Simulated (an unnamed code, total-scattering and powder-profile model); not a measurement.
**A powder scan of AlGa3C**

Simulated profile: kinematic lines, pseudo-Voigt shape with a Gaussian part from the instrument and a Lorentzian part 0.9λ/(D cos θ) + 4ε tan θ from the sample; no absorption or asymmetry.

Set-up: Co Kα1+Kα2 X-rays, λ = 1.789 Å (Kα1); 5° to 80° in steps of 0.01°; instrument width H² = U tan²θ + V tan θ + W with U = 0.0152, V = -0.00344, W = 0.00898 deg²; strongest peak 3000 counts, Poisson noise, background 0.5 % of it at low angle. The phase is pure AlGa3C. The structure is made up (other elements in a known structure type) and was relaxed with DFT (PBEsol) in that symmetry; it need not be stable. Peaks picked from the smoothed scan:

| 2θ (°) | height | FWHM (°) |
| --- | --- | --- |
| 24.141 | 25.8 | 0.150 |
| 34.396 | 6.2 | 0.182 |
| 42.433 | 100.0 | 0.192 |
| 49.408 | 51.9 | 0.210 |
| 55.709 | 6.2 | 0.229 |
| 61.554 | 2.0 | 0.273 |
| 72.448 | 22.8 | 0.300 |
| 77.609 | 1.9 | 0.380 |

Picked widths are read at half the prominence, so those of peaks with close neighbours or at the end of the range are artefacts. Each line has a Kα2 partner, which isn't picked apart here.

Q: What cell do the peaks give, and how far can it be trusted?

On cubic axes (1/d² = (h² + k² + l²)/a²) the peaks free of neighbours at other d are 24.141° = 100, 34.396° = 110, 42.433° = 111, 49.408° = 200, 55.709° = 210, 61.554° = 211, 72.448° = 220, 77.609° = 221+300. Least squares on the picked positions gives a = 4.2813 Å, r.m.s. 0.0140° in 2θ. Where Kα1 and Kα2 aren't resolved the maximum lies above the Kα1 position, which biases the cell low.

The simulation used a = 4.2817 Å in Pm-3m, with crystallites of 200 nm and microstrain 0.0002; 8 lines above 0.2 % of the strongest lie in the range and 8 maxima were picked. The fitted edges miss the true ones by up to 0.0004 Å.

In the true structure no condition holds for general hkl: the lattice is primitive. The space group sets no further condition on zones or rows. Absences alone leave P23, Pm-3, P432, P-43m and Pm-3m; intensities must choose among them.

The run (unnamed code, cell relaxation, PBEsol, AlGa3C, 5 atoms, k-mesh 7×7×7, cutoff 420 eV) took 5.5 s on 4 threads of Arm Neoverse V1, shared host.

[A formula made up here can match a known compound.]
